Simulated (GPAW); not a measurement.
## How the smearing moves the magnetism of 1 ML Cr on Cu(111), fcc site, 1 substrate layers

Wanted: the cheapest choice of the smearing that holds the magnetic results of 1 ML Cr on Cu(111), fcc site, 1 substrate layers.

Main program and level: GPAW 26.7.0; PBE; plane waves with GPAW's PAW setups, scalar-relativistic.

## Step 1: Set-up

The cell holds 2 atoms: 1 Cu and 1 Cr. Cell: a = 2.556 Å, b = 2.556 Å, c = 16.089 Å, α = 90.0°, β = 90.0°, γ = 120.0°. pseudomorphic film on the substrate's lattice, hard-sphere layer spacings, unrelaxed, 14 A of vacuum. Vacuum lies along c.

## Step 2: Rung 1 (width 0.4 eV), start ferro +

A wide smearing converges easily but acts like a high temperature on the moments; each rung narrows it.

order1.py

```python
import json
import numpy as np
from ase import Atoms
from ase.parallel import paropen, parprint
from gpaw import GPAW

atoms = Atoms(['Cu', 'Cr'],
    cell=[[2.556191, 0.0, 0.0],
         [-1.278096, 2.213726, 0.0],
         [0.0, 0.0, 16.089453]],
    scaled_positions=[[0.0, 0.0, 0.435068],
         [0.666667, 0.333333, 0.564932]],
    pbc=True,
    magmoms=[0.0, 2.5])
atoms.calc = GPAW(mode={'name': 'pw', 'ecut': 550},
    xc='PBE',
    kpts={'size': (12, 12, 1), 'gamma': True},
    occupations={'name': 'fermi-dirac', 'width': 0.4},
    convergence={'density': 1e-05, 'energy': 1e-05},
    maxiter=200,
    mixer={'name': 'pulay', 'beta': 0.1, 'nmaxold': 9, 'weight': 50},
    symmetry={'tolerance': 1e-4},
    txt='order1.txt')
e = atoms.get_potential_energy(force_consistent=True)
res = {'free_energy': e, 'energy_sigma0': atoms.get_potential_energy(), 'fermi_energy': atoms.calc.get_fermi_level()}
res['moments'] = atoms.get_magnetic_moments().tolist()
res['total'] = atoms.get_magnetic_moment()
parprint('site moments (muB):', np.round(res['moments'], 3))
parprint(f"total moment: {res['total']:.3f} muB")
parprint(f'free energy: {e:.6f} eV')
atoms.calc.write('order1.gpw')
with paropen('results.json', 'w') as f:
    json.dump(res, f)
```

Launch:

```console
$ OMP_NUM_THREADS=1 python3 order1.py > order1.log
```

Numbers of over 12 decimals in the logs are rounded to 6 here.

The program printed:

```text
site moments (muB): [0.    0.001]
total moment: 0.001 muB
free energy: -11.708809 eV

--- order1.txt ---
Input parameters:
  mode=PW(ecut=550),
  convergence={'density': 1e-05, 'energy': 1e-05},
  kpts=MonkhorstPack(size=(12, 12, 1), gamma=True),
  maxiter=200,
  mixer=Pulay(name='pulay', nmaxold=9, beta=0.1, weight=50, sigma=0.015, g_ss=None),
  occupations=Occupations(name='fermi-dirac', width=0.4),
  symmetry=Symmetry(tolerance=0.0001),
  xc=XC(name='PBE')

Diagonalizing LCAO Hamiltonian
Converting LCAO to pw mode

           Cr

       Cu

Atoms  # Å, Bohr magnetons
|   | symbol |        x |        y |        z |    initial magnetic moments |
|---|--------|----------|----------|----------|-----------------------------|
| 0 |     Cu | 0.000000 | 0.000000 | 7.000006 | ( 0.0000,  0.0000,  0.0000) |
| 1 |     Cr | 1.278097 | 0.737908 | 9.089447 | ( 0.0000,  0.0000,  2.5000) |

Unit cell  # Å
| periodic |         x |        y |         z |   lengths |     angles |
|----------|-----------|----------|-----------|-----------|------------|
|      yes |  2.556191 | 0.000000 |  0.000000 |  2.556191 |  90.000000 |
|      yes | -1.278096 | 2.213726 |  0.000000 |  2.556191 |  90.000000 |
|      yes |  0.000000 | 0.000000 | 16.089453 | 16.089453 | 120.000014 |

Number of symmetries: 6

BZ-sampling:
  Number of BZ points: 144
  Number of IBZ points: 19

  Monkhorst-Pack size: [12, 12, 1]
  Monkhorst-Pack shift: [0.041667, 0.041667, 0.0]

Plane wave coefficients: 2715
Cutoff: 550.0 eV

Spin-components: 2 (collinear spins)
Bands:           16
Projectors:      12
Spin-degeneracy: 1
Datatype:        complex128

Parallelization:
  kpt:    1
  domain: 1
  band:   1

Density:
  Valence electrons: 17.0
  Components: 2
  Grid points: [14 14 90]
  Charge: 0.0  # |e|

Potential:
  Grid points: [14 14 90]

[... setups left out ...]
Reference energy: -73603.829291  # eV

eigensolver:
  PPCG
  Converge bands: occupied
  niter=2

density mixing:
  Pulay-Mixer
  Linear mixing parameters: 0.1
  Old densities: 9
  Fourier metric: weight=50, sigma=0.015

occupation numbers:
  Fermi-Dirac:
    width: 0.4000  # eV

poisson solver:
  ecut: 4400.0  # eV

xc functional:
  name: PBE with 2 nearest neighbor stencil

convergence criteria:
- Maximum integral of absolute [dens]ity change: 1e-05 electrons / valence electron
- Maximum [total energy] change in last 3 cyles: 1e-05 eV / valence electron
- Maximum integral of absolute [eigenst]ate change: 4e-08 eV^2 / valence electron
maximum number of iterations: 200

SCF iterations
|iter     |      energy | eigst |  dens |  magmom |
|---------|-------------|-------|-------|---------|
|iter:   1|       0s |  -25.959142 | +0.32 |       |  +2.4906|
|iter:   2|       2s |  -77.097472 | +1.13 | -0.14 |  +2.3080|
|iter:   3|       3s |  -19.711985 | +0.52 | -0.10 |  +2.1962|
|iter:   4|       5s |  -13.490276 | -0.59 | -0.52 |  +2.1397|
|iter:   5|       6s |  -11.165297 | -0.84 | -0.76 |  +2.0770|
|iter:   6|       8s |  -10.957452 | -1.50 | -1.05 |  +2.0163|
|iter:   7|       9s |  -10.992649 | -1.37 | -1.19 |  +1.8737|
|iter:   8|      10s |  -11.094880 | -1.26 | -1.11 |  +1.6739|
|iter:   9|      12s |  -11.126734 | -2.88 | -1.31 |  +1.6563|
|iter:  10|      13s |  -10.949257 | -1.92 | -1.30 |  +1.4969|
[... 26 iterations left out ...]
|iter:  37|      53s |  -10.947729c| -7.54c| -4.03 |  +0.0082|
|iter:  38|      54s |  -10.947730c| -7.63c| -4.04 |  +0.0077|
|iter:  39|      56s |  -10.947738c| -6.79 | -4.05 |  +0.0053|
|iter:  40|      57s |  -10.947730c| -7.50c| -4.11 |  +0.0047|
|iter:  41|      58s |  -10.947730c| -7.53c| -4.30 |  +0.0043|
|iter:  42|      60s |  -10.947731c| -7.63c| -4.36 |  +0.0026|
|iter:  43|      61s |  -10.947730c| -8.04c| -4.54 |  +0.0024|
|iter:  44|      61s |  -10.947730c| -7.65c| -4.68 |  +0.0016|
|iter:  45|      62s |  -10.947730c| -7.74c| -4.86 |  +0.0009|
|iter:  46|      63s |  -10.947729c| -8.14c| -5.07c|  +0.0008|

Converged in 46 steps
Energy contributions relative to reference atoms: (reference = -73603.829291)

Energy contributions:
  Kinetic:         -29.627242
  Coulomb:          21.304634
  Zero:              0.199930
  External:          0.000000
  Xc:               -2.063971
  Entropy:          -1.522159
  Spinorbit:         0.000000
  ----------------------------
  Free energy:     -11.708809
  Extrapolated:    -10.947729

dipole moment: (-0.409143, -6.214733, -0.020476)  # |e|*Ang

Total magnetic moment: (0.000000, 0.000000, 0.000822)

Local magnetic moments
|        x |        y |        z |
|----------|----------|----------|
| 0.000000 | 0.000000 | 0.000020 |  # Cu   0
| 0.000000 | 0.000000 | 0.000666 |  # Cr   1

Fermi level: -0.983
Eigenvalues  # (at kpt = [-0.000, -0.000, 0.000])
| band index |      eig [eV] | occ [0-1] |      eig [eV] | occ [0-1] |
|------------|---------------|-----------|---------------|-----------|
|          0 |        -8.440 |     1.000 |        -8.440 |     1.000 |
|        ... |               |           |               |           |
|          2 |        -3.981 |     0.999 |        -3.981 |     0.999 |
|          3 |        -3.981 |     0.999 |        -3.981 |     0.999 |
|          4 |        -3.672 |     0.999 |        -3.672 |     0.999 |
|          5 |        -3.282 |     0.997 |        -3.282 |     0.997 |
|          6 |        -3.282 |     0.997 |        -3.282 |     0.997 |
|          7 |        -1.888 |     0.906 |        -1.888 |     0.906 |
|          8 |        -1.075 |     0.557 |        -1.074 |     0.557 |
|          9 |        -1.075 |     0.557 |        -1.074 |     0.557 |
|         10 |        -0.804 |     0.390 |        -0.804 |     0.390 |
|         11 |         0.480 |     0.025 |         0.480 |     0.025 |
|         12 |         0.480 |     0.025 |         0.480 |     0.025 |
|         13 |         3.495 |     0.000 |         3.495 |     0.000 |
|         14 |         3.704 |     0.000 |         3.704 |     0.000 |
|         15 |         5.434 |     0.000 |         5.434 |     0.000 |

No gap
No difference between direct/indirect transitions
```

It took 67 s on 1 MPI rank of Intel Xeon Platinum 8488C (Sapphire Rapids), shared host; peak memory 0.2 GiB.

Numbers from this step:

```yaml
final_state: non-magnetic
```

After 46 cycles the seed has died away: no moment is left.

## Step 3: Rung 1 (width 0.4 eV), start antiferro q=(0,1/2,0) +-

The second start gives the energy difference between the two end states, the quantity that is followed up the ladder. Its q is in fractions of the reciprocal vectors of the first run's cell.

order2.py is the script of step 2 with these lines changed:

```diff
@@ -6,13 +6,15 @@
 
-atoms = Atoms(['Cu', 'Cr'],
+atoms = Atoms(['Cu', 'Cu', 'Cr', 'Cr'],
     cell=[[2.556191, 0.0, 0.0],
-         [-1.278096, 2.213726, 0.0],
+         [-2.556192, 4.427452, 0.0],
          [0.0, 0.0, 16.089453]],
     scaled_positions=[[0.0, 0.0, 0.435068],
-         [0.666667, 0.333333, 0.564932]],
+         [0.0, 0.5, 0.435068],
+         [0.666667, 0.1666665, 0.564932],
+         [0.666667, 0.6666665, 0.564932]],
     pbc=True,
-    magmoms=[0.0, 2.5])
+    magmoms=[0.0, 0.0, 2.5, -2.5])
 atoms.calc = GPAW(mode={'name': 'pw', 'ecut': 550},
     xc='PBE',
-    kpts={'size': (12, 12, 1), 'gamma': True},
+    kpts={'size': (12, 6, 1), 'gamma': True},
     occupations={'name': 'fermi-dirac', 'width': 0.4},
@@ -22,3 +24,3 @@
     symmetry={'tolerance': 1e-4},
-    txt='order1.txt')
+    txt='order2.txt')
 e = atoms.get_potential_energy(force_consistent=True)
@@ -30,3 +32,3 @@
 parprint(f'free energy: {e:.6f} eV')
-atoms.calc.write('order1.gpw')
+atoms.calc.write('order2.gpw')
 with paropen('results.json', 'w') as f:
```

Launch:

```console
$ OMP_NUM_THREADS=1 python3 order2.py > order2.log
```

The program printed:

```text
site moments (muB): [ 0.006 -0.006  1.898 -1.898]
total moment: 0.000 muB
free energy: -23.538475 eV

--- order2.txt ---
Input parameters:
  mode=PW(ecut=550),
  convergence={'density': 1e-05, 'energy': 1e-05},
  kpts=MonkhorstPack(size=(12, 6, 1), gamma=True),
  maxiter=200,
  mixer=Pulay(name='pulay', nmaxold=9, beta=0.1, weight=50, sigma=0.015, g_ss=None),
  occupations=Occupations(name='fermi-dirac', width=0.4),
  symmetry=Symmetry(tolerance=0.0001),
  xc=XC(name='PBE')

Diagonalizing LCAO Hamiltonian
Converting LCAO to pw mode

            Cr

              Cr
        Cu

          Cu

Atoms  # Å, Bohr magnetons
|   | symbol |         x |        y |        z |    initial magnetic moments |
|---|--------|-----------|----------|----------|-----------------------------|
| 0 |     Cu |  0.000000 | 0.000000 | 7.000006 | ( 0.0000,  0.0000,  0.0000) |
| 1 |     Cu | -1.278096 | 2.213726 | 7.000006 | ( 0.0000,  0.0000,  0.0000) |
| 2 |     Cr |  1.278097 | 0.737908 | 9.089447 | ( 0.0000,  0.0000,  2.5000) |
| 3 |     Cr |  0.000001 | 2.951634 | 9.089447 | ( 0.0000,  0.0000, -2.5000) |

Number of symmetries: 1

BZ-sampling:
  Number of BZ points: 72
  Number of IBZ points: 38

  Monkhorst-Pack size: [12, 6, 1]
  Monkhorst-Pack shift: [0.041667, 0.083333, 0.0]

Plane wave coefficients: 5390
Cutoff: 550.0 eV

Spin-components: 2 (collinear spins)
Bands:           25
Projectors:      24
Spin-degeneracy: 1
Datatype:        complex128

Parallelization:
  kpt:    1
  domain: 1
  band:   1

Density:
  Valence electrons: 34.0
  Components: 2
  Grid points: [14 28 90]
  Charge: 0.0  # |e|

Potential:
[...]
|iter:  36|     344s |  -22.272944c| -8.18c| -4.90 |  +0.0000|
|iter:  37|     349s |  -22.272938c| -8.43c| -5.08c|  +0.0000|

Converged in 37 steps
Energy contributions relative to reference atoms: (reference = -147207.658582)

Energy contributions:
  Kinetic:         -45.676933
  Coulomb:          31.694402
  Zero:              0.368824
  External:          0.000000
  Xc:               -7.393694
  Entropy:          -2.531075
  Spinorbit:         0.000000
  ----------------------------
  Free energy:     -23.538475
  Extrapolated:    -22.272938

dipole moment: (-0.860416, -12.401094, -0.030302)  # |e|*Ang

Total magnetic moment: (0.000000, 0.000000, 0.000001)

Local magnetic moments
|        x |        y |         z |
|----------|----------|-----------|
| 0.000000 | 0.000000 |  0.006079 |  # Cu   0
| 0.000000 | 0.000000 | -0.006079 |  # Cu   1
| 0.000000 | 0.000000 |  1.898295 |  # Cr   2
| 0.000000 | 0.000000 | -1.898294 |  # Cr   3

Fermi level: -0.900
Eigenvalues  # (at kpt = [-0.000, 0.000, 0.000])
| band index |      eig [eV] | occ [0-1] |      eig [eV] | occ [0-1] |
|------------|---------------|-----------|---------------|-----------|
|          0 |        -8.420 |     1.000 |        -8.420 |     1.000 |
|        ... |               |           |               |           |
|          8 |        -3.460 |     0.998 |        -3.460 |     0.998 |
|          9 |        -3.380 |     0.998 |        -3.380 |     0.998 |
|         10 |        -3.202 |     0.997 |        -3.202 |     0.997 |
|         11 |        -3.193 |     0.997 |        -3.193 |     0.997 |
[...]
|         21 |         1.075 |     0.007 |         1.075 |     0.007 |
|         22 |         1.428 |     0.003 |         1.428 |     0.003 |
|         23 |         2.049 |     0.001 |         2.049 |     0.001 |
|         24 |         2.068 |     0.001 |         2.068 |     0.001 |

No gap
No difference between direct/indirect transitions
```

The job ended after 6.1 min (1 MPI rank; peak memory 0.43 GiB).

Spin moment in the augmentation sphere by atom:

| atom | spin moment in the augmentation sphere (μB) |
| --- | --- |
| Cu1 | 0.01 |
| Cu2 | -0.01 |
| Cr3 | 1.90 |
| Cr4 | -1.90 |

Read from the output:

| Property | Result |
| --- | --- |
| magnetization | 0 μB |
| final state | antiferromagnetic |

This start lies -60.4 meV a seeded atom from the first; its largest moment is 1.90 μB.

## Step 4: Rung 2 (width 0.2 eV), start ferro +

order1.py is the script of step 2 with these lines changed:

```diff
@@ -17,3 +17,3 @@
     kpts={'size': (12, 12, 1), 'gamma': True},
-    occupations={'name': 'fermi-dirac', 'width': 0.4},
+    occupations={'name': 'fermi-dirac', 'width': 0.2},
     convergence={'density': 1e-05, 'energy': 1e-05},
```

Launch:

```console
$ OMP_NUM_THREADS=1 python3 order1.py > order1.log
```

The program printed:

```text
site moments (muB): [-0.  0.]
total moment: 0.000 muB
free energy: -11.124982 eV

--- order1.txt ---
Input parameters:
  mode=PW(ecut=550),
  convergence={'density': 1e-05, 'energy': 1e-05},
  kpts=MonkhorstPack(size=(12, 12, 1), gamma=True),
  maxiter=200,
  mixer=Pulay(name='pulay', nmaxold=9, beta=0.1, weight=50, sigma=0.015, g_ss=None),
  occupations=Occupations(name='fermi-dirac', width=0.2),
[...]
|          4 |        -3.642 |     1.000 |        -3.642 |     1.000 |
|          5 |        -3.225 |     1.000 |        -3.225 |     1.000 |
[...]
|         12 |         0.411 |     0.001 |         0.411 |     0.001 |
|         13 |         3.448 |     0.000 |         3.448 |     0.000 |
|         14 |         3.747 |     0.000 |         3.748 |     0.000 |
|         15 |         5.433 |     0.000 |         5.433 |     0.000 |

No gap
No difference between direct/indirect transitions


[key lines of the parts left out:]
Free energy:     -11.124982
Converged in 49 steps
dipole moment: (-0.396157, -6.216328, -0.032765)  # |e|*Ang
Fermi level: -1.018
```

Wall time 81 s (1 MPI rank); peak memory 0.21 GiB.

Numbers from this step:

```yaml
final_state: non-magnetic
```

After 49 cycles the seed has died away: no moment is left.

## Step 5: Rung 2 (width 0.2 eV), start antiferro q=(0,1/2,0) +-

order2.py is the script of step 3 with these lines changed:

```diff
@@ -19,3 +19,3 @@
     kpts={'size': (12, 6, 1), 'gamma': True},
-    occupations={'name': 'fermi-dirac', 'width': 0.4},
+    occupations={'name': 'fermi-dirac', 'width': 0.2},
     convergence={'density': 1e-05, 'energy': 1e-05},
```

Launch:

```console
$ OMP_NUM_THREADS=1 python3 order2.py > order2.log
```

The program printed:

```text
site moments (muB): [ 0.011 -0.011  2.468 -2.468]
total moment: 0.000 muB
free energy: -22.650750 eV

--- order2.txt ---
Input parameters:
  mode=PW(ecut=550),
  convergence={'density': 1e-05, 'energy': 1e-05},
  kpts=MonkhorstPack(size=(12, 6, 1), gamma=True),
  maxiter=200,
  mixer=Pulay(name='pulay', nmaxold=9, beta=0.1, weight=50, sigma=0.015, g_ss=None),
  occupations=Occupations(name='fermi-dirac', width=0.2),
[...]
|         10 |        -3.050 |     1.000 |        -3.050 |     1.000 |
|         11 |        -3.042 |     1.000 |        -3.042 |     1.000 |
[...]
|         21 |         1.349 |     0.000 |         1.349 |     0.000 |
|         22 |         1.850 |     0.000 |         1.850 |     0.000 |
|         23 |         2.200 |     0.000 |         2.200 |     0.000 |
|         24 |         2.390 |     0.000 |         2.390 |     0.000 |

No gap
No difference between direct/indirect transitions


[key lines of the parts left out:]
Free energy:     -22.650750
Converged in 35 steps
dipole moment: (-0.882078, -12.372956, -0.036677)  # |e|*Ang
Fermi level: -0.844
```

The job ended after 6.2 min (1 MPI rank; peak memory 0.43 GiB).

Read from the output:

```yaml
magnetization: 0 μB
final_state: antiferromagnetic
largest_moment: 2.468 μB
```

This start lies -200.4 meV a seeded atom from the first, a change of -140.0 meV since rung 1; its largest moment is 2.47 μB.

## Step 6: Rung 3 (width 0.1 eV), start ferro +

order1.py is the script of step 4 with these lines changed:

```diff
@@ -17,3 +17,3 @@
     kpts={'size': (12, 12, 1), 'gamma': True},
-    occupations={'name': 'fermi-dirac', 'width': 0.2},
+    occupations={'name': 'fermi-dirac', 'width': 0.1},
     convergence={'density': 1e-05, 'energy': 1e-05},
```

Launch:

```console
$ OMP_NUM_THREADS=1 python3 order1.py > order1.log
```

The program printed:

```text
site moments (muB): [0. 0.]
total moment: 0.000 muB
free energy: -10.979004 eV

--- order1.txt ---
Input parameters:
  mode=PW(ecut=550),
  convergence={'density': 1e-05, 'energy': 1e-05},
  kpts=MonkhorstPack(size=(12, 12, 1), gamma=True),
  maxiter=200,
  mixer=Pulay(name='pulay', nmaxold=9, beta=0.1, weight=50, sigma=0.015, g_ss=None),
  occupations=Occupations(name='fermi-dirac', width=0.1),
[...]
|          4 |        -3.619 |     1.000 |        -3.619 |     1.000 |
|          5 |        -3.194 |     1.000 |        -3.194 |     1.000 |
[...]
|         12 |         0.419 |     0.000 |         0.419 |     0.000 |
|         13 |         3.423 |     0.000 |         3.423 |     0.000 |
|         14 |         3.768 |     0.000 |         3.768 |     0.000 |
|         15 |         5.430 |     0.000 |         5.430 |     0.000 |

No gap
No difference between direct/indirect transitions


[key lines of the parts left out:]
Free energy:     -10.979004
Converged in 53 steps
dipole moment: (-0.393561, -6.217427, -0.039890)  # |e|*Ang
Fermi level: -1.006
```

Elapsed: 80 s, on 1 MPI rank; peak memory 0.2 GiB.

Read from the output:

| Item | Value |
| --- | --- |
| final state | non-magnetic |

After 53 cycles the seed has died away: no moment is left.

## Step 7: Rung 3 (width 0.1 eV), start antiferro q=(0,1/2,0) +-

order2.py is the script of step 5 with these lines changed:

```diff
@@ -19,3 +19,3 @@
     kpts={'size': (12, 6, 1), 'gamma': True},
-    occupations={'name': 'fermi-dirac', 'width': 0.2},
+    occupations={'name': 'fermi-dirac', 'width': 0.1},
     convergence={'density': 1e-05, 'energy': 1e-05},
```

Launch:

```console
$ OMP_NUM_THREADS=1 python3 order2.py > order2.log
```

The program printed:

```text
site moments (muB): [ 0.014 -0.014  2.585 -2.585]
total moment: 0.000 muB
free energy: -22.446866 eV

--- order2.txt ---
Input parameters:
  mode=PW(ecut=550),
  convergence={'density': 1e-05, 'energy': 1e-05},
  kpts=MonkhorstPack(size=(12, 6, 1), gamma=True),
  maxiter=200,
  mixer=Pulay(name='pulay', nmaxold=9, beta=0.1, weight=50, sigma=0.015, g_ss=None),
  occupations=Occupations(name='fermi-dirac', width=0.1),
[...]
|         10 |        -3.014 |     1.000 |        -3.014 |     1.000 |
|         11 |        -3.009 |     1.000 |        -3.009 |     1.000 |
[...]
|         21 |         1.409 |     0.000 |         1.409 |     0.000 |
|         22 |         1.926 |     0.000 |         1.926 |     0.000 |
|         23 |         2.235 |     0.000 |         2.235 |     0.000 |
|         24 |         2.477 |     0.000 |         2.477 |     0.000 |

No gap
No difference between direct/indirect transitions


[key lines of the parts left out:]
Free energy:     -22.446866
Converged in 36 steps
dipole moment: (-0.889298, -12.364413, -0.036389)  # |e|*Ang
Fermi level: -0.823
```

The job ended after 6.3 min (1 MPI rank; peak memory 0.43 GiB).

This step gave:

- magnetization: 0 μB
- final state: antiferromagnetic
- largest moment: 2.585 μB

This start lies -244.4 meV a seeded atom from the first, a change of -44.0 meV since rung 2; its largest moment is 2.59 μB.

[end of part 1 of 2]

[Logs and program files are shortened in this print: banners, set-up blocks, solver, clock and traceback lines can be left out without a mark of their own.]

[Logs are printed without paths, hosts, clocks, repeated set-up lines and the standing remarks that a program may print on its own settings, such as how far it seeks lower states.]

[Hosts, paths, dates, database ids (printed as entryN), source tags and the programs' standing remarks are cut or masked in the printed files.]

[Where a cell is said to come from a database of computed structures, the database is the Materials Project.]
